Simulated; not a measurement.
# Charge state +2 of Si_i (4-fold void) in SiC (F-43m)

How does the lattice of SiC (F-43m) respond to Si_i (4-fold void) at charge +2, and which states lie at the filling edge? The model is a cell of 54 host atoms with 1 Si put in.

Calculated with an electronic-structure code; plane-wave PAW DFT, r2SCAN; relaxation and single points of a defect supercell at fixed charge in a uniform background.

## 1. The starting structure

The cell holds 55 atoms: 28 Si and 27 C. Cell: a = 9.242 Å, b = 9.242 Å, c = 9.242 Å, α = 60.0°, β = 60.0°, γ = 60.0°. It derives from SiC (space group F-43m). Nearest the centre at fractional (0.250, 0.917, 0.250): Si55 at 0.00 Å, Si21 at 1.89 Å, Si3 at 1.89 Å, Si19 at 1.89 Å, Si33 at 1.89 Å, C4 at 2.18 Å, C20 at 2.18 Å, C2 at 2.18 Å. The cell carries charge +2.

As a file:

```xyz
55
Lattice="0.0000 6.5349 6.5349 6.5349 0.0000 6.5349 6.5349 6.5349 0.0000" Properties=species:S:1:pos:R:3 pbc="T T T"
Si    0.0000    0.0000    0.0000
C     1.0891    1.0891    1.0891
Si    2.1783    2.1783    0.0000
C     3.2674    3.2674    1.0891
Si    4.3566    4.3566    0.0000
C     5.4457    5.4457    1.0891
Si    2.1783    0.0000    2.1783
C     3.2674    1.0891    3.2674
Si    4.3566    2.1783    2.1783
C     5.4457    3.2674    3.2674
Si    6.5349    4.3566    2.1783
C     7.6240    5.4457    3.2674
Si    4.3566    0.0000    4.3566
C     5.4457    1.0891    5.4457
Si    6.5349    2.1783    4.3566
C     7.6240    3.2674    5.4457
Si    8.7132    4.3566    4.3566
C     9.8023    5.4457    5.4457
Si    0.0000    2.1783    2.1783
C     1.0891    3.2674    3.2674
Si    2.1783    4.3566    2.1783
C     3.2674    5.4457    3.2674
Si    4.3566    6.5349    2.1783
C     5.4457    7.6240    3.2674
Si    2.1783    2.1783    4.3566
C     3.2674    3.2674    5.4457
Si    4.3566    4.3566    4.3566
C     5.4457    5.4457    5.4457
Si    6.5349    6.5349    4.3566
C     7.6240    7.6240    5.4457
Si    4.3566    2.1783    6.5349
C     5.4457    3.2674    7.6240
Si    6.5349    4.3566    6.5349
C     7.6240    5.4457    7.6240
Si    8.7132    6.5349    6.5349
C     9.8023    7.6240    7.6240
Si    0.0000    4.3566    4.3566
C     1.0891    5.4457    5.4457
Si    2.1783    6.5349    4.3566
C     3.2674    7.6240    5.4457
Si    4.3566    8.7132    4.3566
C     5.4457    9.8023    5.4457
Si    2.1783    4.3566    6.5349
C     3.2674    5.4457    7.6240
Si    4.3566    6.5349    6.5349
C     5.4457    7.6240    7.6240
Si    6.5349    8.7132    6.5349
C     7.6240    9.8023    7.6240
Si    4.3566    4.3566    8.7132
C     5.4457    5.4457    9.8023
Si    6.5349    6.5349    8.7132
C     7.6240    7.6240    9.8023
Si    8.7132    8.7132    8.7132
C     9.8023    9.8023    9.8023
Si    7.6240    3.2674    7.6240
```

Known beforehand: the electronic dielectric constant, 7.06, and the static one, 10.43, computed on the host (DFPT, PBEsol, on the r2SCAN cell), and a cell off the functional's own equilibrium shifts the ionic part.

The cell's shortest repeat is 9.2 Å.

Spin is on, and the cell's moment is fixed at 2 μB.

## 2. Relaxing the atoms, r2SCAN

Random displacements of about 0.05 Å break the site symmetry at the start, so that the relaxation can reach a distorted minimum if there is one. Forces are taken on a 2×2×2 shifted mesh. The cell holds 2 electrons fewer than the neutral one, with a uniform background that keeps it neutral on the whole. The moment is locked at 2 μB to get this spin state; other moments, where tried, are runs of their own.

Input file qp2_M2.relax/input.yaml:

```yaml
crystal:
  lattice:
    - [0.0, 2.17829624, 2.17829624]
    - [2.17829624, 0.0, 2.17829624]
    - [2.17829624, 2.17829624, 0.0]
  atoms:
    - { symbol: Si, position: [0.0, 0.0, 0.0] }
    - { symbol: C, position: [0.25, 0.25, 0.25] }
  supercell: [3, 3, 3]
  defects: [{ interstitial: { symbol: Si, position: [0.25, 0.916667, 0.25] } }]
total_charge: 2
basis:
  ecutwfc: 500
  xc_grid: 2
hamiltonian:
  xc: r2scan
  pseudopotentials: { kind: paw, paw: { folder: soft_1 } }
kpoints:
  mp_grid: { grid: [2, 2, 2], shift: [0.5, 0.5, 0.5] }
magnetization:
  spin_polarized: true
  initial_magnetization: 2
  spin_locking: { lock_magnetization: hard }
scf:
  occupations: { method: fixed }
  max_iter: 100
output:
  forces: true
  charged_corrections: { epsilon: 7.06, static_epsilon: 10.43 }
relax:
  f_tol: 0.02
  max_steps: 80
  random_displacement: { amplitude: 0.05, seed: 4359 }
checkpoint:
  write: "../qp2_M2.relax.run"
  compress: false
  write_wavefunctions: true
  write_every: 100000
```

Run with:

```bash
> dft run input.yaml --threads 4 --pin off --max-ram 7536MiB --backend cpu --events-out ev --progress --plain --runs-dir out
```

Numbers of over 12 decimals in the logs are rounded to 6 here.

What it wrote:

```text
[... repeated set-up lines and file paths are left out, and long positions are rounded to six places ...]
Warning: This run holds its total moment fixed (magnetization.spin_locking.lock_magnetization: hard) and mixes its density by anderson or broyden (scf.mixing.algorithm, typed or taken by auto). [...]
Engine: dft, aarch64-unknown-linux-gnu
Pseudopotentials: kind: paw
Pseudopotential: Si, paw, valence charge 4, recommended cutoff 500 eV (meta_gga), soft_1/Si.paw
Pseudopotential: C, paw, valence charge 4, recommended cutoff 500 eV (meta_gga), soft_1/C.paw
Functional definition: r2SCAN
  parameter k0 = 0.174
  parameter k1 = 0.065
  parameter a1 = 4.9479
  exchange = r2scan_x(k0 = k0, k1 = k1, a1 = a1)
  correlation = r2scan_c
Crystal: 55 atoms, lattice volume = 558.142 Å³
Basis set: ecut = 500 eV, 14163 PW (Γ), exchange–correlation on 144×144×144 points (8 copies of the dense FFT grid, shifted against one another)
Bands: 165, of which v1, the nominal top of the filled ones, is band 109 counted from 1 (108 counted from 0)
Symmetry: 1 space group operations
k-points: 4 of 8 (time reversal used)
Non-local potential: Si, projectors of the file, l = 0: 2, l = 1: 2, l = 2: 1
Non-local potential: C, projectors of the file, l = 0: 2, l = 1: 2, l = 2: 1
PAW form: soft (Blöchl's): semilocal exchange-correlation on the pseudo side does not see the compensation charge
PAW frozen core: Si, regenerated for the run's functional (the file was generated under x = pbe(κ = 0.804, μ = 0.219515), c = pbe(β = 0.066725))
PAW frozen core: C, regenerated for the run's functional (the file was generated under x = pbe(κ = 0.804, μ = 0.219515), c = pbe(β = 0.066725))
PAW one-centre angular grid: Si, 302 points (default); XC on 160 Gauss nodes
PAW one-centre angular grid: C, 302 points (default); XC on 219 of its mesh's 2255 points in the sphere
Initial density: superposition of atomic densities (chi_scale 0.1, normalization cell)
Starting moments: Σ|m| = 2 μB on 55 of 55 sites
Initial wavefunctions: pseudopotential atomic-orbital guess
Functional: x = r2scan, c = r2scan; τ floored in thin density (d = 2e-4 eV/Å³)
SCF iter   1: F=—  HF=-24746.115422 eV  |F-HF|=—  |Δ(HF+E_count)|=         —  Δρ=7.33e-2 (↑7.33e-2 ↓7.33e-2)  dr2=1.48e2  dr2_τ=3.74e0  dr2_m=1.67e-1  M=2.000 μB ∫|m|=2.000 μB  β_m=1.20  ethr=3.10e-3  ⟨swp⟩=5.9  Hψ=4637  notcnv=0  defer=420
preconditioner: auto → Resta (q_TF=auto, 2.333 Å⁻¹)  ε∞=3.9  [insulator: Δε(μ)=0.076 eV  Ē_g=13.667 eV  n_scr=112 (ndim 8)  ℏωp=23.2 eV  f_vac=0.000  ε∞_Penn≈3.9]
spin=Collinear: Resta preconditioning applied to the charge; magnetization (m = ρ↑ − ρ↓) channel mixes plain (no charge-response kernel on spin).
SCF iter   2: F=—  HF=-24717.084280 eV  |F-HF|=—  |Δ(HF+E_count)|=    2.90e1  Δρ=4.29e-2 (↑4.29e-2 ↓4.27e-2)  dr2=4.94e1  dr2_τ=2.00e-1  dr2_m=5.44e-3  M=2.000 μB ∫|m|=2.091 μB  β_m=1.20  ethr=3.10e-3  ⟨swp⟩=3.0  Hψ=2312  notcnv=0  defer=426  κ⁻¹=1.0e0(r=1)
SCF iter   3: F=—  HF=-24707.438339 eV  |F-HF|=—  |Δ(HF+E_count)|=    9.65e0  Δρ=1.62e-2 (↑1.58e-2 ↓1.62e-2)  dr2=4.10e0  dr2_τ=1.89e-2  dr2_m=1.19e-2  M=2.000 μB ∫|m|=2.152 μB  β_m=1.20  ethr=3.10e-3  ⟨swp⟩=3.1  Hψ=2075  notcnv=0  defer=427  κ⁻¹=6.3e-2(r=2)
SCF iter   4: F=—  HF=-24707.915477 eV  |F-HF|=—  |Δ(HF+E_count)|=   4.77e-1  Δρ=1.05e-2 (↑1.05e-2 ↓1.05e-2)  dr2=1.41e0  dr2_τ=7.57e-3  dr2_m=3.58e-3  M=2.000 μB ∫|m|=2.095 μB  β_m=1.20  ethr=1.88e-3  ⟨swp⟩=3.1  Hψ=2048  notcnv=0  defer=431  κ⁻¹=4.1e-3(r=3)
SCF iter   5: F=—  HF=-24708.113936 eV  |F-HF|=—  |Δ(HF+E_count)|=   1.98e-1  Δρ=2.32e-3 (↑1.72e-3 ↓2.32e-3)  dr2=7.19e-2  dr2_τ=6.43e-4  dr2_m=4.72e-3  M=2.000 μB ∫|m|=2.048 μB  β_m=1.20  ethr=6.48e-4  ⟨swp⟩=3.8  Hψ=1886  notcnv=0  defer=430  κ⁻¹=3.5e-4(r=4)
SCF iter   6: F=—  HF=-24708.146043 eV  |F-HF|=—  |Δ(HF+E_count)|=   3.21e-2  Δρ=8.54e-4 (↑8.54e-4 ↓7.50e-4)  dr2=1.24e-2  dr2_τ=9.44e-5  dr2_m=7.23e-4  M=2.000 μB ∫|m|=2.064 μB  β_m=1.20  ethr=3.30e-5  ⟨swp⟩=4.0  Hψ=2009  notcnv=0  defer=432  κ⁻¹=9.8e-5(r=5)
SCF iter   7: F=—  HF=-24708.147847 eV  |F-HF|=—  |Δ(HF+E_count)|=   1.80e-3  Δρ=6.54e-4 (↑6.54e-4 ↓5.77e-4)  dr2=6.25e-3  dr2_τ=3.99e-5  dr2_m=2.03e-4  M=2.000 μB ∫|m|=2.063 μB  β_m=1.20  ethr=5.69e-6  ⟨swp⟩=2.9  Hψ=1868  notcnv=0  defer=432  κ⁻¹=1.4e-5(r=6)
SCF iter   8: F=—  HF=-24708.148692 eV  |F-HF|=—  |Δ(HF+E_count)|=   8.45e-4  Δρ=2.72e-4 (↑2.72e-4 ↓2.65e-4)  dr2=9.27e-4  dr2_τ=9.26e-6  dr2_m=5.36e-5  M=2.000 μB ∫|m|=2.065 μB  β_m=1.20  ethr=2.87e-6  ⟨swp⟩=3.0  Hψ=2029  notcnv=0  defer=432  κ⁻¹=2.4e-6(r=7)
SCF iter   9: F=—  HF=-24708.149031 eV  |F-HF|=—  |Δ(HF+E_count)|=   3.38e-4  Δρ=1.39e-4 (↑1.33e-4 ↓1.39e-4)  dr2=2.29e-4  dr2_τ=1.78e-6  dr2_m=1.17e-5  M=2.000 μB ∫|m|=2.066 μB  β_m=1.20  ethr=4.25e-7  ⟨swp⟩=2.0  Hψ=1795  notcnv=0  defer=432  κ⁻¹=1.2e-6(r=8)
SCF iter  10: F=—  HF=-24708.149172 eV  |F-HF|=—  |Δ(HF+E_count)|=   1.41e-4  Δρ=6.39e-5 (↑6.39e-5 ↓5.79e-5)  dr2=6.80e-5  dr2_τ=3.28e-7  dr2_m=1.65e-6  M=2.000 μB ∫|m|=2.065 μB  β_m=1.20  ethr=1.05e-7  ⟨swp⟩=2.2  Hψ=1792  notcnv=0  defer=432  κ⁻¹=7.5e-7(r=8)
SCF iter  11: F=—  HF=-24708.149188 eV  |F-HF|=—  |Δ(HF+E_count)|=   1.60e-5  Δρ=2.20e-5 (↑1.89e-5 ↓2.20e-5)  dr2=6.56e-6  dr2_τ=4.48e-8  dr2_m=4.16e-7  M=2.000 μB ∫|m|=2.065 μB  β_m=1.20  ethr=4.59e-9  ⟨swp⟩=3.2  Hψ=4557  notcnv=0  κ⁻¹=3.9e-6(r=8)
SCF iter  12: F=—  HF=-24708.149191 eV  |F-HF|=—  |Δ(HF+E_count)|=   3.43e-6  Δρ=1.06e-5 (↑1.06e-5 ↓1.01e-5)  dr2=1.68e-6  dr2_τ=1.32e-8  dr2_m=1.69e-7  M=2.000 μB ∫|m|=2.065 μB  β_m=1.20  ethr=3.01e-9  ⟨swp⟩=4.1  Hψ=3516  notcnv=0  κ⁻¹=1.2e-6(r=8)
SCF iter  13: F=-24708.149192 eV  HF=-24708.149192 eV  |F-HF|=1.87e-7  |Δ(HF+E_count)|=   4.81e-7  Δρ=6.41e-6 (↑6.41e-6 ↓5.87e-6)  dr2=7.27e-7  dr2_τ=3.69e-9  dr2_m=2.30e-8  M=2.000 μB ∫|m|=2.065 μB  ethr=7.70e-10  ⟨swp⟩=4.0  Hψ=3469  notcnv=0
SCF 1 converged in 13 iterations: F = -24708.149192 eV  dr2 = 7.27e-7
  greatest PAW one-centre occupation: 0.886 electrons in one spin orbital (limit 2), on the Si atom at site 54 (counted from 0), in its partial waves of l = 0
relax step   1: F+E_penalty+E_count = -24708.14919178 eV  Δ(F+E_penalty+E_count) = +0.000e0 eV  max|allowed force component| = 1.054e1 eV/Å  Δτ_max = 0.0000 Å  (13 SCF iters, dr2 threshold 1.00e-5 eV, accepted)
[... the SCF cycles and remarks between the steps are left out from here to the last step ...]
relax step   2: F+E_penalty+E_count = -24714.77708686 eV  Δ(F+E_penalty+E_count) = -6.628e0 eV  max|allowed force component| = 3.602e0 eV/Å  Δτ_max = 0.1963 Å  (9 SCF iters, dr2 threshold 1.00e-4 eV, accepted)
[...]
SCF iter   1: F=—  HF=-24718.690513 eV  |F-HF|=—  |Δ(HF+E_count)|=         —  Δρ=7.14e-5 (↑7.14e-5 ↓4.62e-5)  dr2=6.28e-5  dr2_τ=8.77e-6  dr2_m=6.11e-6  M=2.000 μB ∫|m|=2.040 μB  β_m=1.20  ethr=3.81e-7  ⟨swp⟩=5.0  Hψ=2629  notcnv=0  defer=432
SCF iter   2: F=—  HF=-24718.690331 eV  |F-HF|=—  |Δ(HF+E_count)|=   1.82e-4  Δρ=5.14e-5 (↑5.14e-5 ↓3.58e-5)  dr2=4.96e-5  dr2_τ=5.78e-8  dr2_m=1.02e-6  M=2.000 μB ∫|m|=2.040 μB  β_m=1.20  ethr=2.88e-8  ⟨swp⟩=2.0  Hψ=2245  notcnv=0  defer=428  κ⁻¹=1.0e0(r=1)
SCF iter   3: F=—  HF=-24718.690335 eV  |F-HF|=—  |Δ(HF+E_count)|=   3.84e-6  Δρ=3.31e-5 (↑3.31e-5 ↓2.99e-5)  dr2=2.99e-5  dr2_τ=2.58e-8  dr2_m=3.64e-8  M=2.000 μB ∫|m|=2.040 μB  β_m=1.20  ethr=2.27e-8  ⟨swp⟩=2.0  Hψ=1644  notcnv=0  defer=428  κ⁻¹=1.9e-1(r=2)
SCF iter   4: F=—  HF=-24718.690334 eV  |F-HF|=—  |Δ(HF+E_count)|=   1.07e-6  Δρ=1.42e-5 (↑8.03e-6 ↓1.42e-5)  dr2=3.59e-6  dr2_τ=1.34e-8  dr2_m=8.61e-8  M=2.000 μB ∫|m|=2.040 μB  β_m=1.20  ethr=1.37e-8  ⟨swp⟩=2.0  Hψ=1766  notcnv=0  defer=428  κ⁻¹=3.6e-2(r=3)
SCF iter   5: F=—  HF=-24718.690335 eV  |F-HF|=—  |Δ(HF+E_count)|=   1.32e-6  Δρ=4.55e-6 (↑4.55e-6 ↓3.86e-6)  dr2=3.78e-7  dr2_τ=9.59e-10  dr2_m=4.90e-9  M=2.000 μB ∫|m|=2.040 μB  β_m=1.20  ethr=1.65e-9  ⟨swp⟩=2.0  Hψ=1788  notcnv=0  defer=428  κ⁻¹=3.1e-3(r=4)
SCF iter   6: F=—  HF=-24718.690335 eV  |F-HF|=—  |Δ(HF+E_count)|=   1.60e-7  Δρ=2.06e-6 (↑2.06e-6 ↓1.93e-6)  dr2=5.68e-8  dr2_τ=2.77e-10  dr2_m=2.85e-9  M=2.000 μB ∫|m|=2.040 μB  β_m=1.20  ethr=4.59e-11  ⟨swp⟩=3.0  Hψ=4437  notcnv=0  κ⁻¹=1.1e-3(r=5)
SCF iter   7: F=—  HF=-24718.690335 eV  |F-HF|=—  |Δ(HF+E_count)|=   4.99e-8  Δρ=1.01e-6 (↑1.01e-6 ↓9.42e-7)  dr2=1.55e-8  dr2_τ=6.94e-11  dr2_m=3.45e-10  M=2.000 μB ∫|m|=2.040 μB  β_m=1.20  ethr=2.61e-11  ⟨swp⟩=3.9  Hψ=3455  notcnv=0  κ⁻¹=2.5e-4(r=6)
SCF iter   8: F=-24718.690335 eV  HF=-24718.690335 eV  |F-HF|=4.51e-10  |Δ(HF+E_count)|=   1.05e-8  Δρ=3.70e-7 (↑3.36e-7 ↓3.70e-7)  dr2=2.15e-9  dr2_τ=9.81e-12  dr2_m=5.72e-11  M=2.000 μB ∫|m|=2.040 μB  ethr=7.10e-12  ⟨swp⟩=3.5  Hψ=3103  notcnv=0
SCF 24 converged in 8 iterations: F = -24718.690335 eV  dr2 = 2.15e-9
relax step  24: F+E_penalty+E_count = -24718.69033505 eV  Δ(F+E_penalty+E_count) = -6.178e-5 eV  max|allowed force component| = 7.879e-3 eV/Å  Δτ_max = 0.0023 Å  (8 SCF iters, accepted)
NSCF: frozen V_eff on 4 k-points
the band table was solved once a step of the walk had ended and its energy, with any forces and stress, was formed, with the checks that follow a solve (7859 applications of the Hamiltonian). They found nothing against the state; [...]
iter 1 solved again at ethr=1.00e-12 eV; its pass at ethr=3.10e-3 eV (dr2=2.16e-9 eV) is discarded
SCF iter   1: F=—  HF=-24718.690335 eV  |F-HF|=—  |Δ(HF+E_count)|=         —  Δρ=3.70e-7 (↑3.35e-7 ↓3.70e-7)  dr2=2.15e-9  dr2_τ=9.75e-12  dr2_m=5.66e-11  M=2.000 μB ∫|m|=2.040 μB  β_m=1.20  ethr=1.00e-12  ⟨swp⟩=2.0  Hψ=4516  notcnv=0
SCF iter   2: F=-24718.690335 eV  HF=-24718.690335 eV  |F-HF|=4.29e-10  |Δ(HF+E_count)|=  3.31e-10  Δρ=2.59e-7 (↑2.59e-7 ↓2.57e-7)  dr2=1.19e-9  dr2_τ=3.87e-12  dr2_m=2.28e-12  M=2.000 μB ∫|m|=2.040 μB  ethr=1.00e-12  ⟨swp⟩=2.0  Hψ=2100  notcnv=0
SCF 25 converged in 2 iterations: F = -24718.690335 eV  dr2 = 1.19e-9
NSCF: frozen V_eff on 4 k-points
the band table was solved once a step of the walk had ended and its energy, with any forces and stress, was formed, with the checks that follow a solve (4924 applications of the Hamiltonian). They found nothing against the state; [...]
SCF converged after 2 iterations
Stability not checked: this state was not tested for a lower state beside it, because the mixer in use, unlike msr1, does not test its closes by its own steps (another_mixer; see scf.mixing.algorithm and scf.lower_state_search)
Magnetization: 2.0000 μB (110.0000 up, 108.0000 down)
Absolute magnetization: 2.0434 μB (∫|ρ↑−ρ↓|, with the PAW one-centre terms)
Spin contamination: 0.0048 ħ² per cell (⟨S²⟩ above its minimum at these occupations)
Per-site moments (μB) at R_I (Å): [(0.017716, 0.773748), (0.018467, 0.764434), (0.014203, 0.749562), [... 52 left out ...]
Free energy (F): -24718.690335 eV
Harris-Foulkes:  -24718.690335 eV  (|F-HF|=4.29e-10)
Internal energy: -24718.690335 eV  (E = F + TS)
E sigma→0 (E₀):  -24718.690335 eV
Fermi energy:    12.083655 (↑ 12.491635, ↓ 9.495304) eV
--- Per-component energies (eV) ---
  E_band       = 736.526373
  E_kinetic    = 3646.949179
  E_local      = -2548.793560  (includes V_loc(G=0)·N_el)
  E_nonlocal   = 1203.117869
  E_hartree    = 877.416633
  E_xc         = -2778.882216
  E_vxc        = -3215.416927  (∫ρ·V_xc dr)
  E_paw        = -17255.142872  (= ΣΔE_a)
  E_vpaw       = -253.931967  (= ΣTr[D̂ρ^β])
  E_aug_tail   = 0.000408  (compensation charges beyond the density's cutoff)
  E_vtau       = 149.768116  (kinetic-family band-sum trace: ∫τ·v_τ [+ j·A + Jᵃ·Aᵃ] dr)
  E_ewald      = -7860.546754
  E_core_change = -2.809022  (= ΣΔE_core)
  E_smearing   = -0.000000  (= −TS)
  E_closure    = 0.000000  (closes the sum)
  E_deformation_potential = 37.057243  (in the stress; not in F)
  Σ components = -24718.690335   (vs F -24718.690335, Δ=0.00e0)
--- Forces (eV/Å), atoms counted from 1 ---
  atom   1  Si    -0.00144226    -0.00374931    -0.00418116
  atom   2  C      0.00091584    -0.00074569    -0.00017741
  atom   3  Si     0.00556897     0.00160423    -0.00206120
  atom   4  C     -0.00277078    -0.00269551     0.00225751
  [... 11 atoms left out ...]
  atom  16  C      0.00079804     0.00003966    -0.00104069
  [... 2 atoms left out ...]
  atom  19  Si    -0.00713892     0.00281998     0.00181083
  atom  20  C      0.00436909    -0.00405334     0.00132949
  atom  21  Si     0.00431046     0.00277105    -0.00092080
  [... 11 atoms left out ...]
  atom  33  Si    -0.00103472     0.00231922    -0.00052415
  atom  34  C      0.00110993    -0.00008797     0.00037851
  [... 20 atoms left out ...]
  atom  55  Si     0.00522183     0.00176394    -0.00066580
  max |Σ_I F_I| component: 8.60e-3 eV/Å
--- Charged-cell corrections in eV (Makov–Payne, q = +2.000 e, ε = 10.430) ---
  F (periodic)     = -24718.690335  (uncorrected; the corrections below are reported, never added to it)
  E_corr1          = +0.968625  (monopole, q²α_M/2εL)
  F Makov-Payne    = -24717.721710  (F + E_corr1; no measured alignment; for a localised charge, not one spread in a band: unchecked)
  no potential alignment in this run, which stands beside a crystal: run the host's input off dft write-host-input, and read the two finished runs by dft place-levels (neither reads a slab, a wire or a sheet, whose cell leaves a vacuum)
--- Band table (eV; the first three rows and the last of 8) ---
  k-point 0 ↑: bands = ["-7.4836", "-5.9416", "-5.1755", "-4.9957", [... 157 left out ...] "18.3943", "18.5344", "18.5865", "18.7032"]
  k-point 1 ↑: bands = ["-7.4226", "-5.9335", "-5.5531", "-5.2149", [... 157 left out ...] "18.2291", "18.2725", "18.3501", "18.5282"]
  [... further k-points left out ...]
--- Relaxed structure (24 steps of the walk, 22 accepted, 0 SCFs on fresh bases) ---
  F+E_penalty+E_count = -24718.69033505 eV   max|allowed force component| = 7.879e-3 eV/Å
  atoms:
    - { symbol: Si, position: [-0.001645, -0.005927, -0.000628] }
    - { symbol: C, position: [0.086610, 0.082151, 0.087443] }
    - { symbol: Si, position: [-0.013578, -0.018439, 0.349534] }
    - { symbol: C, position: [0.084688, 0.080483, 0.412514] }
    [... 11 atoms left out ...]
    - { symbol: C, position: [0.085269, 0.741583, 0.419469] }
    [... 2 atoms left out ...]
    - { symbol: Si, position: [0.349074, -0.017971, -0.012927] }
    - { symbol: C, position: [0.413135, 0.080009, 0.085191] }
    - { symbol: Si, position: [0.349041, -0.017217, 0.347396] }
    [... 11 atoms left out ...]
    - { symbol: Si, position: [0.334364, 0.661442, 0.334872] }
    - { symbol: C, position: [0.418604, 0.742459, 0.419418] }
    [... 20 atoms left out ...]
    - { symbol: Si, position: [0.169260, 1.163788, 0.168744] }
```

The job ended after 17 min (4 threads of Arm Neoverse V2, shared host; peak memory 3.2 GiB).

The steps of the relaxation (22 of 24):

```csv
step,energy less that of the first step (eV),largest force component (eV/Å)
1,0.0000,10.5381
2,-6.6279,3.6022
3,-7.9086,0.8964
4,-8.0359,0.8071
5,-8.1136,0.7304
6,-8.2611,0.8696
8,-8.8182,0.8315
9,-8.9326,1.3555
10,-9.1525,0.5509
11,-9.2371,0.9654
12,-9.5332,0.9551
13,-9.8895,0.8928
14,-10.1896,0.6496
15,-10.4114,0.4486
16,-10.4011,1.5141
17,-10.5168,0.3482
19,-10.5338,0.2010
20,-10.5402,0.0840
21,-10.5408,0.0216
22,-10.5410,0.0106
23,-10.5411,0.0089
24,-10.5411,0.0079
```

Relaxation steps 16, 18 were tried and not accepted.

The atoms that moved most (Å, from the sites as typed, ahead of the random displacement, the mean shift of all atoms taken out):

```csv
atom,dx,dy,dz,length
Si55,1.081,-1.052,1.088,1.860
Si3,-0.017,0.024,-0.208,0.210
Si19,-0.205,0.025,-0.014,0.207
Si21,-0.023,0.201,-0.009,0.203
Si7,-0.016,-0.168,-0.016,0.170
Si9,0.164,0.026,-0.018,0.167
Si25,-0.017,0.024,0.160,0.163
C8,-0.046,0.030,-0.052,0.075
```

The largest force component ends at 0.0079 eV/Å, within the tolerance of 0.02 eV/Å. The energy fell by 10.54 eV, counted from the randomly displaced start.

Neighbours of Si55 at the end:

```csv
atom,distance (Å)
C4,1.840
C8,1.840
C20,1.841
C2,1.853
Si25,2.340
Si21,2.342
Si9,2.351
Si19,2.375
Si7,2.384
Si3,2.386
```

Among the atoms that came to bonding distance: Si55–Si7 2.38 Å (from 3.61); Si55–C8 1.84 Å (from 3.77); Si55–Si9 2.35 Å (from 3.61).

(Part 1 of 2 ends here.)

[Logs are printed without paths, hosts, clocks, repeated set-up lines and the standing remarks that a program may print on its own settings, such as how far it seeks lower states.]

[Hosts, paths, dates, database ids (printed as entryN), source tags and the programs' standing remarks are cut or masked in the printed files.]

[A defect's name tells the site on which it was built; relaxed atoms can leave that site.]

[For some hosts the program warned that the k-mesh of the response run may be too coarse for force constants and the static dielectric constant; such warnings are not shown here.]
